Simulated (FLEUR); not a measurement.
# Magnetic state of Mn3Sn from several starts, part 2 of 3

Aim: find out whether Mn3Sn carries moments, and which collinear order costs least.

FLEUR MaX-R8.1; PBE; all-electron FLAPW, Dirac cores, scalar-relativistic bands.

So far, largest spin moment in the muffin-tin sphere (μB): step 2 (run 1 (ferro ++++++)) 3.19.

## Step 3: Run 2 (antiferro +-+-+-)

Reversing part of the moments tests the sign of the couplings between them.

Input file inp.xml:

```
<?xml version="1.0" encoding="UTF-8" standalone="no"?>
<fleurInput fleurInputVersion="0.39">
   <comment>
      Mn3Sn
   </comment>
   <calculationSetup>
      <cutoffs Kmax="3.6" Gmax="10.8" GmaxXC="10.8" numbands="0"/>
      <scfLoop itmax="90" minDistance="0.00002" maxIterBroyd="15" imix="Anderson" alpha="0.05" precondParam="0.0" spinf="2.0" sdNocoIR="T"/>
      <coreElectrons ctail="T" frcor="F" kcrel="0" coretail_lmax="0"/>
      <xcFunctional name="pbe" relativisticCorrections="F"/>
      <magnetism jspins="2"/>
      <soc l_soc="F" theta="0.0" phi="0.0" spav="F"/>
      <expertModes spex="0" secvar="F"/>
      <geometryOptimization l_f="F" forcealpha="1.0" forcemix="BFGS" epsdisp="0.00001" epsforce="0.00001"/>
      <ldaU l_linMix="F" mixParam="0.05" spinf="1.0"/>
   </calculationSetup>
   <cell>
      <bzIntegration valenceElectrons="118.0" mode="hist" fermiSmearingEnergy="0.00367493">
         <kPointListSelection listName="default-1"/>
         <xi:include xmlns:xi="http://www.w3.org/2001/XInclude" href="kpts.xml"> </xi:include>
      </bzIntegration>
      <xi:include xmlns:xi="http://www.w3.org/2001/XInclude" href="sym.xml"> </xi:include>
      <bulkLattice scale="1.0">
         <bravaisMatrix>
            <row-1>   10.7147471265197929    -0.0000000000188973     0.0000000000000000</row-1>
            <row-2>   -5.3573735632598964     9.2792432067017412     0.0000000000000000</row-2>
            <row-3>    0.0000000000000000     0.0000000000000000     8.5604593444379997</row-3>
         </bravaisMatrix>
      </bulkLattice>
   </cell>
   <atomSpecies>
      <species name="Manganese 3.500" element="Mn" atomicNumber="25">
         <mtSphere radius="2.57" gridPoints="849" logIncrement="0.014"/>
         <atomicCutoffs lmax="10" lnonsphr="8"/>
         <electronConfig flipSpins="F">
            <coreConfig>(1s1/2) (2s1/2) (2p1/2) (2p3/2)</coreConfig>
            <valenceConfig>(3s1/2) (3p1/2) (3p3/2) (4s1/2) (3d3/2) (3d5/2)</valenceConfig>
            <stateOccupation state="(3d3/2)" spinUp="1.25" spinDown="0.75"/>
            <stateOccupation state="(3d5/2)" spinUp="3.0" spinDown="0.0"/>
         </electronConfig>
         <energyParameters s="4" p="4" d="3" f="4"/>
         <lo type="SCLO" l="0" n="3" eDeriv="0"/>
         <lo type="SCLO" l="1" n="3" eDeriv="0"/>
      </species>
      <species name="Manganese -3.500" element="Mn" atomicNumber="25">
         <mtSphere radius="2.57" gridPoints="849" logIncrement="0.014"/>
         <atomicCutoffs lmax="10" lnonsphr="8"/>
         <electronConfig flipSpins="F">
            <coreConfig>(1s1/2) (2s1/2) (2p1/2) (2p3/2)</coreConfig>
            <valenceConfig>(3s1/2) (3p1/2) (3p3/2) (4s1/2) (3d3/2) (3d5/2)</valenceConfig>
            <stateOccupation state="(3d3/2)" spinUp="0.75" spinDown="1.25"/>
            <stateOccupation state="(3d5/2)" spinUp="0.0" spinDown="3.0"/>
         </electronConfig>
         <energyParameters s="4" p="4" d="3" f="4"/>
         <lo type="SCLO" l="0" n="3" eDeriv="0"/>
         <lo type="SCLO" l="1" n="3" eDeriv="0"/>
      </species>
      <species name="Tin (Sn)" element="Sn" atomicNumber="50">
         <mtSphere radius="2.57" gridPoints="849" logIncrement="0.015"/>
         <atomicCutoffs lmax="10" lnonsphr="8"/>
         <electronConfig flipSpins="F">
            <coreConfig>(1s1/2) (2s1/2) (2p1/2) (2p3/2) (3s1/2) (3p1/2) (3p3/2) (4s1/2) (3d3/2) (3d5/2) (4p1/2) (4p3/2)</coreConfig>
            <valenceConfig>(5s1/2) (4d3/2) (4d5/2) (5p1/2) (5p3/2)</valenceConfig>
            <stateOccupation state="(5p1/2)" spinUp="0.333333" spinDown="0.333333"/>
            <stateOccupation state="(5p3/2)" spinUp="0.666667" spinDown="0.666667"/>
         </electronConfig>
         <energyParameters s="5" p="5" d="5" f="4"/>
         <lo type="SCLO" l="2" n="4" eDeriv="0"/>
      </species>
   </atomSpecies>
   <atomGroups>
      <atomGroup species="Manganese 3.500">
         <relPos label="                   1">-.1670000000 -.3340000000 1.000/4.000</relPos>
         <relPos label="                   3">.3340000000 .1670000000 1.000/4.000</relPos>
         <relPos label="                   5">-.1670000000 .1670000000 1.000/4.000</relPos>
         <force calculate="T" relaxXYZ="TTT"/>
      </atomGroup>
      <atomGroup species="Manganese -3.500">
         <relPos label="                   2">.1670000000 -.1670000000 -1.000/4.000</relPos>
         <relPos label="                   4">.1670000000 .3340000000 -1.000/4.000</relPos>
         <relPos label="                   6">-.3340000000 -.1670000000 -1.000/4.000</relPos>
         <force calculate="T" relaxXYZ="TTT"/>
      </atomGroup>
      <atomGroup species="Tin (Sn)">
         <relPos label="                   7">1.000/3.000 -1.000/3.000 1.000/4.000</relPos>
         <force calculate="T" relaxXYZ="TTT"/>
      </atomGroup>
      <atomGroup species="Tin (Sn)">
         <relPos label="                   8">-1.000/3.000 1.000/3.000 -1.000/4.000</relPos>
         <force calculate="T" relaxXYZ="TTT"/>
      </atomGroup>
   </atomGroups>
   <output dos="F" band="F" slice="F">
      <bandDOS minEnergy="-.5*Htr" maxEnergy="0.5*Htr" sigma="0.015" storeEVData="T"/>
      <plotting iplot="0" polar="F">
         <plot TwoD="T" vec1="  1.0  0.0  0.0" vec2="  0.0  1.0  0.0" vec3="  0.0  0.0  1.0" zero="  0.0  0.0  0.0" file="plot"/>
      </plotting>
      <moessbauerParams electricFieldGradient="F" isomerShift="F" coreHyperfine="F" valenceHyperfine="F"/>
   </output>
</fleurInput>
```

Input file crystal.txt:

```
Mn3Sn
&input film=F cartesian=F /
5.67000000002  -0.00000000001  0.00000000000
-2.83500000001  4.91036403948  0.00000000000
0.00000000000  0.00000000000  4.53000000000
1.8897261246
1.0 1.0 1.0

8
25 0.83300000000  0.66600000000  0.25000000000 : 3.500
25 0.16700000000  0.83300000000  0.75000000000 : -3.500
25 0.33400000000  0.16700000000  0.25000000000 : 3.500
25 0.16700000000  0.33400000000  0.75000000000 : -3.500
25 0.83300000000  0.16700000000  0.25000000000 : 3.500
25 0.66600000000  0.83300000000  0.75000000000 : -3.500
50 0.33333333333  0.66666666667  0.25000000000
50 0.66666666667  0.33333333333  0.75000000000

&kpt div1=8 div2=8 div3=8 gamma=T /
```

On the command line:

```sh
> OMP_NUM_THREADS=1 inpgen -f crystal.txt > inpgen.log  # inp.xml is then edited as shown
> OMP_NUM_THREADS=1 mpirun -n 8 fleur_MPI > fleur.log
```

Output:

```text
[banner, memory and clock lines left out]
Welcome to FLEUR        (www.flapw.de)
      MaX-Release 8.1          (www.max-centre.eu)

 ========== k-point set info ==========
 Selected k-point list: default-1
 k-point list type: mesh
 0 x 0 x 0
 Number of k points: 56

 ------------Calculation Setup---------------------------
 Number of PE/node        :            8
 Number of OMP-threads    :            1
 k-points in parallel     :            8
 pe's per k-point         :            1
 No of k-point loops      :            7
 Eigenvalue solver        :       lapack
 Number of basis functions:          758
 Approximate size of matrices (H+S) per k-point:         0.017 GB
 Iteration:     1   Distance:       6.15525549 me/bohr^3
 Iteration:     2   Distance:       5.94536248 me/bohr^3
 Iteration:     3   Distance:       4.19499153 me/bohr^3
 Iteration:     4   Distance:       1.98832838 me/bohr^3
 Iteration:     5   Distance:       1.78934133 me/bohr^3
 Iteration:     6   Distance:       1.06127930 me/bohr^3
 Iteration:     7   Distance:       0.84400583 me/bohr^3
 Iteration:     8   Distance:       0.64003335 me/bohr^3
 Iteration:     9   Distance:       0.47353821 me/bohr^3
 Iteration:    10   Distance:       0.41726339 me/bohr^3
 Iteration:    11   Distance:       0.18802489 me/bohr^3
 Iteration:    12   Distance:       0.10554984 me/bohr^3
 Iteration:    13   Distance:       0.04244445 me/bohr^3
 Iteration:    14   Distance:       0.01311718 me/bohr^3
 Iteration:    15   Distance:       0.01165183 me/bohr^3
 Iteration:    16   Distance:       0.01120653 me/bohr^3
 Iteration:    17   Distance:       0.00885410 me/bohr^3
 Iteration:    18   Distance:       0.00511950 me/bohr^3
 Iteration:    19   Distance:       0.00336228 me/bohr^3
 Iteration:    20   Distance:       0.00167513 me/bohr^3
 Iteration:    21   Distance:       0.00097749 me/bohr^3
 Iteration:    22   Distance:       0.00053729 me/bohr^3
 Iteration:    23   Distance:       0.00042458 me/bohr^3
 Iteration:    24   Distance:       0.00018151 me/bohr^3
 Iteration:    25   Distance:       0.00007404 me/bohr^3
 Iteration:    26   Distance:       0.00005521 me/bohr^3
 Iteration:    27   Distance:       0.00002070 me/bohr^3
 Iteration:    28   Distance:       0.00000545 me/bohr^3

 ********************************************************************
 Run finished successfully
 Stop message:
   all done
 ********************************************************************

--- out.xml (last complete iteration) ---
<iteration numberForCurrentRun="   28" overallNumber="   28">
         [... left out ...]
         <bandgap value="0.0013743960" units="eV"/>
         <sumValenceSingleParticleEnergies value="-79.8493580700" units="Htr"/>
         <FermiEnergy value="0.3290555240" units="Htr"/>
         <valenceDensity>
            <mtCharges spin="1">
               <mtCharge atomType="1" total="8.6176506" s="1.2236839" p="3.2306775" d="4.1474843" f="0.0126836"/>
               <mtCharge atomType="2" total="5.5919817" s="1.1974529" p="3.2075619" d="1.1707517" f="0.0128462"/>
               <mtCharge atomType="3" total="6.1481504" s="0.5222201" p="0.6049878" d="4.9993704" f="0.0175793"/>
               <mtCharge atomType="4" total="6.1577065" s="0.5134609" p="0.6235271" d="4.9973462" f="0.0191287"/>
            </mtCharges>
            <mtCharges spin="2">
               <mtCharge atomType="1" total="5.5919817" s="1.1974529" p="3.2075619" d="1.1707517" f="0.0128462"/>
               <mtCharge atomType="2" total="8.6176506" s="1.2236839" p="3.2306775" d="4.1474843" f="0.0126836"/>
               <mtCharge atomType="3" total="6.1577065" s="0.5134609" p="0.6235271" d="4.9973462" f="0.0191287"/>
               <mtCharge atomType="4" total="6.1481504" s="0.5222201" p="0.6049878" d="4.9993704" f="0.0175793"/>
            </mtCharges>
            <spinDependentCharge spin="1" total="59.0000000" interstitial="4.0652461" mtSpheres="54.9347539"/>
            <spinDependentCharge spin="2" total="59.0000000" interstitial="4.0652461" mtSpheres="54.9347539"/>
            <totalCharge value="118.0000000000"/>
         </valenceDensity>
         [... left out ...]
         <magneticMomentsInMTSpheres units="muBohr">
            <globalMagMoment atomType="1" vec="0.00000   0.00000   3.02567"/>
            <localMagMoment atomType="1" vec="0.00000   0.00000   3.02567"/>
            <globalMagMoment atomType="2" vec="0.00000   0.00000  -3.02567"/>
            <localMagMoment atomType="2" vec="0.00000   0.00000  -3.02567"/>
            <globalMagMoment atomType="3" vec="0.00000   0.00000  -0.00956"/>
            <localMagMoment atomType="3" vec="0.00000   0.00000  -0.00956"/>
            <globalMagMoment atomType="4" vec="0.00000   0.00000   0.00956"/>
            <localMagMoment atomType="4" vec="0.00000   0.00000   0.00956"/>
         </magneticMomentsInMTSpheres>
         [... left out ...]
         <totalEnergy value="   -19310.1506653834" units="Htr">
            <sumOfEigenvalues value="   -11484.4106146134">
               <coreElectrons value="-11404.5612565434"/>
               <valenceElectrons value="-79.8493580700"/>
            </sumOfEigenvalues>
            <densityCoulombPotentialIntegral value="-30697.3498428955"/>
            <densityEffectivePotentialIntegral value="-31536.5023872806"/>
            <chargeDenXCDenIntegral value="-644.8326853218"/>
            <FockExchangeEnergyValence value="0.0000000000"/>
            <FockExchangeEnergyCore value="0.0000000000"/>
         [... left out ...]
            <tkbTimesEntropy value="0.0125384260"/>
            <freeEnergy value="-19310.1632038093"/>
            <extrapolationTo0K value="-19310.1569345963"/>
         </totalEnergy>
         <densityConvergence units="me/bohr^3">
            <chargeDensity spin="1" distance="0.0000036631"/>
            <chargeDensity spin="2" distance="0.0000036629"/>
            <overallChargeDensity distance="0.0000054533"/>
            <spinDensity distance="0.0000048921"/>
         </densityConvergence>
      </iteration>
```

Wall time 5.2 min (8 MPI ranks of Arm Neoverse V2, shared host); peak memory 0.96 GiB; 42 min of CPU time.

Spin moment in the muffin-tin sphere by atom:

| atom | spin moment in the muffin-tin sphere (μB) |
| --- | --- |
| Mn1 | 3.03 |
| Mn2 | -3.03 |
| Mn3 | 3.03 |
| Mn4 | -3.03 |
| Mn5 | 3.03 |
| Mn6 | -3.03 |
| Sn7 | -0.01 |
| Sn8 | 0.01 |

Numbers from this step:

```yaml
free_energy: -525456.3094 eV
program_s_band_gap_on_this_mesh_in_a_metal_only_a_level_spacing: 0.001374 eV
magnetization: 0 μB
final_state: antiferromagnetic
```

It lies 19.2 meV a seeded atom under the first start, and its largest moment is 3.03 μB against 3.19 μB.

## Step 4: Start 3: antiferro ++-+--

An opposed order shows whether neighbours prefer unlike signs.

inp.xml, as its differences from that of step 3:

```diff
@@ -24,4 +24,4 @@
          <bravaisMatrix>
-            <row-1>   10.7147471265197929    -0.0000000000188973     0.0000000000000000</row-1>
-            <row-2>   -5.3573735632598964     9.2792432067017412     0.0000000000000000</row-2>
+            <row-1>   10.7147471264819991     0.0000000000000000     0.0000000000000000</row-1>
+            <row-2>   -5.3573735632409996     9.2792432067395367     0.0000000000000000</row-2>
             <row-3>    0.0000000000000000     0.0000000000000000     8.5604593444379997</row-3>
@@ -73,3 +73,17 @@
          <relPos label="                   1">-.1670000000 -.3340000000 1.000/4.000</relPos>
+         <force calculate="T" relaxXYZ="TTT"/>
+      </atomGroup>
+      <atomGroup species="Manganese 3.500">
+         <relPos label="                   2">.1670000000 -.1670000000 -1.000/4.000</relPos>
+         <force calculate="T" relaxXYZ="TTT"/>
+      </atomGroup>
+      <atomGroup species="Manganese -3.500">
          <relPos label="                   3">.3340000000 .1670000000 1.000/4.000</relPos>
+         <force calculate="T" relaxXYZ="TTT"/>
+      </atomGroup>
+      <atomGroup species="Manganese 3.500">
+         <relPos label="                   4">.1670000000 .3340000000 -1.000/4.000</relPos>
+         <force calculate="T" relaxXYZ="TTT"/>
+      </atomGroup>
+      <atomGroup species="Manganese -3.500">
          <relPos label="                   5">-.1670000000 .1670000000 1.000/4.000</relPos>
@@ -78,4 +92,2 @@
       <atomGroup species="Manganese -3.500">
-         <relPos label="                   2">.1670000000 -.1670000000 -1.000/4.000</relPos>
-         <relPos label="                   4">.1670000000 .3340000000 -1.000/4.000</relPos>
          <relPos label="                   6">-.3340000000 -.1670000000 -1.000/4.000</relPos>
```

Input file crystal.txt:

```
Mn3Sn
&input film=F cartesian=F /
5.67000000000  0.00000000000  0.00000000000
-2.83500000000  4.91036403950  0.00000000000
0.00000000000  0.00000000000  4.53000000000
1.8897261246
1.0 1.0 1.0

8
25 0.83300000000  0.66600000000  0.25000000000 : 3.500
25 0.16700000000  0.83300000000  0.75000000000 : 3.500
25 0.33400000000  0.16700000000  0.25000000000 : -3.500
25 0.16700000000  0.33400000000  0.75000000000 : 3.500
25 0.83300000000  0.16700000000  0.25000000000 : -3.500
25 0.66600000000  0.83300000000  0.75000000000 : -3.500
50 0.33333333330  0.66666666670  0.25000000000
50 0.66666666670  0.33333333330  0.75000000000

&kpt div1=8 div2=8 div3=8 gamma=T /
```

Output:

```text
[banner, memory and clock lines left out]
Welcome to FLEUR        (www.flapw.de)
      MaX-Release 8.1          (www.max-centre.eu)

 ========== k-point set info ==========
 Selected k-point list: default-1
 k-point list type: mesh
 0 x 0 x 0
 Number of k points: 176

 [... set-up left out ...]
 Iteration:     1   Distance:       6.09489310 me/bohr^3
 Iteration:     2   Distance:       5.09655300 me/bohr^3
 Iteration:     3   Distance:       4.74809133 me/bohr^3
 Iteration:     4   Distance:       2.91150307 me/bohr^3
 Iteration:     5   Distance:       2.10893664 me/bohr^3
[...]
<coreElectrons value="-11404.7006392548"/>
               <valenceElectrons value="-80.0014922489"/>
            </sumOfEigenvalues>
            <densityCoulombPotentialIntegral value="-30697.7180424533"/>
            <densityEffectivePotentialIntegral value="-31536.8841784052"/>
            <chargeDenXCDenIntegral value="-644.8426164258"/>
            <FockExchangeEnergyValence value="0.0000000000"/>
            <FockExchangeEnergyCore value="0.0000000000"/>
         [... left out ...]
            <atomTypeDependentContributions atomType="5">
               <electronNucleiInteractionDifferentMTs value="1382.7937400775"/>
[... rest left out ...]
```

Wall time 27 min (8 MPI ranks); peak memory 2.1 GiB.

Spin moment in the muffin-tin sphere by atom:

| atom | spin moment in the muffin-tin sphere (μB) |
| --- | --- |
| Mn1 | 3.26 |
| Mn2 | 2.94 |
| Mn3 | -3.15 |
| Mn4 | 3.15 |
| Mn5 | -2.94 |
| Mn6 | -3.26 |
| Sn7 | 0.00 |
| Sn8 | 0.00 |

Read from the output:

| Quantity | Value |
| --- | --- |
| free energy | -525456.4526 eV |
| program's band gap on this mesh (in a metal only a level spacing) | 1.93e-4 eV |
| magnetization | 0 μB |
| final state | antiferromagnetic |

It lies 43.1 meV a seeded atom under the first start, and its largest moment is 3.26 μB against 3.19 μB.

## Step 5: Run 4 (antiferro +++---)

Reversing part of the moments tests the sign of the couplings between them.

inp.xml, as its differences from that of step 4:

```diff
@@ -24,4 +24,4 @@
          <bravaisMatrix>
-            <row-1>   10.7147471264819991     0.0000000000000000     0.0000000000000000</row-1>
-            <row-2>   -5.3573735632409996     9.2792432067395367     0.0000000000000000</row-2>
+            <row-1>   10.7147471265197929     0.0000000000000000     0.0000000000000000</row-1>
+            <row-2>   -5.3573735632409996     9.2792432067017412     0.0000000000000000</row-2>
             <row-3>    0.0000000000000000     0.0000000000000000     8.5604593444379997</row-3>
@@ -73,2 +73,3 @@
          <relPos label="                   1">-.1670000000 -.3340000000 1.000/4.000</relPos>
+         <relPos label="                   3">.3340000000 .1670000000 1.000/4.000</relPos>
          <force calculate="T" relaxXYZ="TTT"/>
@@ -80,7 +81,4 @@
       <atomGroup species="Manganese -3.500">
-         <relPos label="                   3">.3340000000 .1670000000 1.000/4.000</relPos>
-         <force calculate="T" relaxXYZ="TTT"/>
-      </atomGroup>
-      <atomGroup species="Manganese 3.500">
          <relPos label="                   4">.1670000000 .3340000000 -1.000/4.000</relPos>
+         <relPos label="                   6">-.3340000000 -.1670000000 -1.000/4.000</relPos>
          <force calculate="T" relaxXYZ="TTT"/>
@@ -89,6 +87,2 @@
          <relPos label="                   5">-.1670000000 .1670000000 1.000/4.000</relPos>
-         <force calculate="T" relaxXYZ="TTT"/>
-      </atomGroup>
-      <atomGroup species="Manganese -3.500">
-         <relPos label="                   6">-.3340000000 -.1670000000 -1.000/4.000</relPos>
          <force calculate="T" relaxXYZ="TTT"/>
```

Input file crystal.txt:

```
Mn3Sn
&input film=F cartesian=F /
5.67000000002  0.00000000000  0.00000000000
-2.83500000000  4.91036403948  0.00000000000
0.00000000000  0.00000000000  4.53000000000
1.8897261246
1.0 1.0 1.0

8
25 0.83300000000  0.66600000000  0.25000000000 : 3.500
25 0.16700000000  0.83300000000  0.75000000000 : 3.500
25 0.33400000000  0.16700000000  0.25000000000 : 3.500
25 0.16700000000  0.33400000000  0.75000000000 : -3.500
25 0.83300000000  0.16700000000  0.25000000000 : -3.500
25 0.66600000000  0.83300000000  0.75000000000 : -3.500
50 0.33333333330  0.66666666670  0.25000000000
50 0.66666666670  0.33333333330  0.75000000000

&kpt div1=8 div2=8 div3=8 gamma=T /
```

Output:

```text
[banner, memory and clock lines left out]
Welcome to FLEUR        (www.flapw.de)
      MaX-Release 8.1          (www.max-centre.eu)

 ========== k-point set info ==========
 Selected k-point list: default-1
 k-point list type: mesh
 0 x 0 x 0
 Number of k points: 112

 [... set-up left out ...]
 Iteration:     1   Distance:       5.66420267 me/bohr^3
 Iteration:     2   Distance:       5.20145401 me/bohr^3
 Iteration:     3   Distance:       3.91720002 me/bohr^3
 Iteration:     4   Distance:       2.97582646 me/bohr^3
 Iteration:     5   Distance:       1.59481014 me/bohr^3
[...]
<sumOfEigenvalues value="   -11484.3555121674">
               <coreElectrons value="-11404.5489555350"/>
               <valenceElectrons value="-79.8065566324"/>
            </sumOfEigenvalues>
         [... left out ...]
            <freeEnergy value="-19310.1516241281"/>
            <extrapolationTo0K value="-19310.1447723999"/>
         </totalEnergy>
         <densityConvergence units="me/bohr^3">
            <chargeDensity spin="1" distance="0.0000122878"/>
            <chargeDensity spin="2" distance="0.0000120736"/>
            <overallChargeDensity distance="0.0000164630"/>
            <spinDensity distance="0.0000179581"/>
         </densityConvergence>
      </iteration>
```

Elapsed: 14 min, on 8 MPI ranks; peak memory 1.6 GiB.

This step gave:

* free energy: -525455.9943 eV
* program's band gap on this mesh (in a metal only a level spacing): 4.06e-4 eV
* magnetization: 0 μB
* final state: antiferromagnetic
* largest moment: 3.175 μB

It lies 33.3 meV a seeded atom over the first start, and its largest moment is 3.18 μB against 3.19 μB.

(Part 2 of 3 ends here.)

[Logs and program files are shortened in this print: banners, set-up blocks, solver, clock and traceback lines can be left out without a mark of their own.]

[Logs are printed without paths, hosts, clocks, repeated set-up lines and the standing remarks that a program may print on its own settings, such as how far it seeks lower states.]

[Hosts, paths, dates, database ids (printed as entryN), source tags and the programs' standing remarks are cut or masked in the printed files.]

[Where a cell is said to come from a database of computed structures, the database is the Materials Project.]
